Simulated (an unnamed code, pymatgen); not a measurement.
## What cell gives these lines?

Radiation: neutrons of λ = 1.1545 Å (absorption by B left out). One phase. It contains Yb and B.

Calculated pattern (pymatgen): kinematic powder neutron diffraction, constant wavelength, bound coherent scattering lengths of natural elements, Lorentz factor 1/(sin² θ cos θ), nuclear scattering alone, isotropic B of 0.77 Å² (Yb) and 1.39 Å² (B). Listed are lines of intensity 0.5 or more between 2° and 45°.

```tsv
2θ (°)	d (Å)	I
10.230	6.4747	26.2
19.575	3.3956	8.3
20.543	3.2373	20.1
23.419	2.8443	65.4
24.438	2.7274	100.0
28.869	2.3157	63.9
29.549	2.2636	4.9
31.027	2.1582	5.7
32.133	2.0858	36.8
32.443	2.0664	50.7
37.773	1.7833	47.4
38.307	1.7594	29.3
38.708	1.7418	19.8
39.753	1.6978	3.0
41.285	1.6374	8.3
41.785	1.6187	18.0
42.770	1.5831	23.2
43.853	1.5459	9.1
44.095	1.5378	2.4
```

Q: What are the crystal system, the lattice parameters and the possible space groups?

A cell with orthorhombic axes accounts for every line: 1/d² = h²/a² + k²/b² + l²/c². Least squares over the listed lines gives 1/a² = 0.080764, 1/b² = 0.005963 and 1/c² = 0.099753 Å⁻².

```
2θ (°)  1/d² obs  hkl  1/d² calc
10.230   0.02385  020    0.02385
19.575   0.08672  110    0.08673
20.543   0.09542  040    0.09542
23.419   0.12361  021    0.12361
24.438   0.13443  130    0.13444
28.869   0.18648  111    0.18648
29.549   0.19517  041    0.19517
31.027   0.21469  060    0.21469
32.133   0.22986  150    0.22985
32.443   0.23419  131    0.23419
37.773   0.31444  061    0.31444
38.307   0.32306  200    0.32305
38.708   0.32960  151    0.32960
39.753   0.34691  220    0.34691
41.285   0.37297  170    0.37298
41.785   0.38166  080    0.38166
42.770   0.39901  002    0.39901
43.853   0.41847  240    0.41847
44.095   0.42287  022    0.42287
```

Cell: a = 3.5188 Å, b = 12.9494 Å, c = 3.1662 Å; volume 144.3 Å³. The axes may be named in another order, which changes the symbols below.

All indices obey h+k=2n, so the lattice is C-centred (C). Further conditions: h0l: l=2n (conditions on zones mark glide planes, those on rows screw axes). Absences alone leave Cmc2_1, C2cm and Cmcm; intensities must choose among them.

The lines alone don't give the cell's content. In the model, 4 formula units of YbB fill the cell, 18.0 Å³ a site, density 8.46 g/cm³.

The structure behind the pattern is YbB in Cmcm (no. 63):

| site | atom | x | y | z |
| --- | --- | --- | --- | --- |
| 4c | Yb | 1/2 | 0.3700 | 1/4 |
| 4c | B | 1/2 | 0.0188 | 1/4 |

A made-up structure: cell and coordinates come from a PBE relaxation of a made-up starting structure.

Wall times of the underlying runs (YbB), all on 4 threads of Arm Neoverse N1, shared host:

| program | run | level | atoms | k-mesh | cutoff | wall time |
| --- | --- | --- | --- | --- | --- | --- |
| pymatgen | neutron powder pattern | – | – | – | – | 2 s |
| unnamed code | cell relaxation | PBE, spin-polarised | 4 | 7×7×7 | 420 eV | 4.4 min |

[Logs are printed without paths, hosts, clocks, repeated set-up lines and the standing remarks that a program may print on its own settings, such as how far it seeks lower states.]

[A formula made up here can match a known compound.]
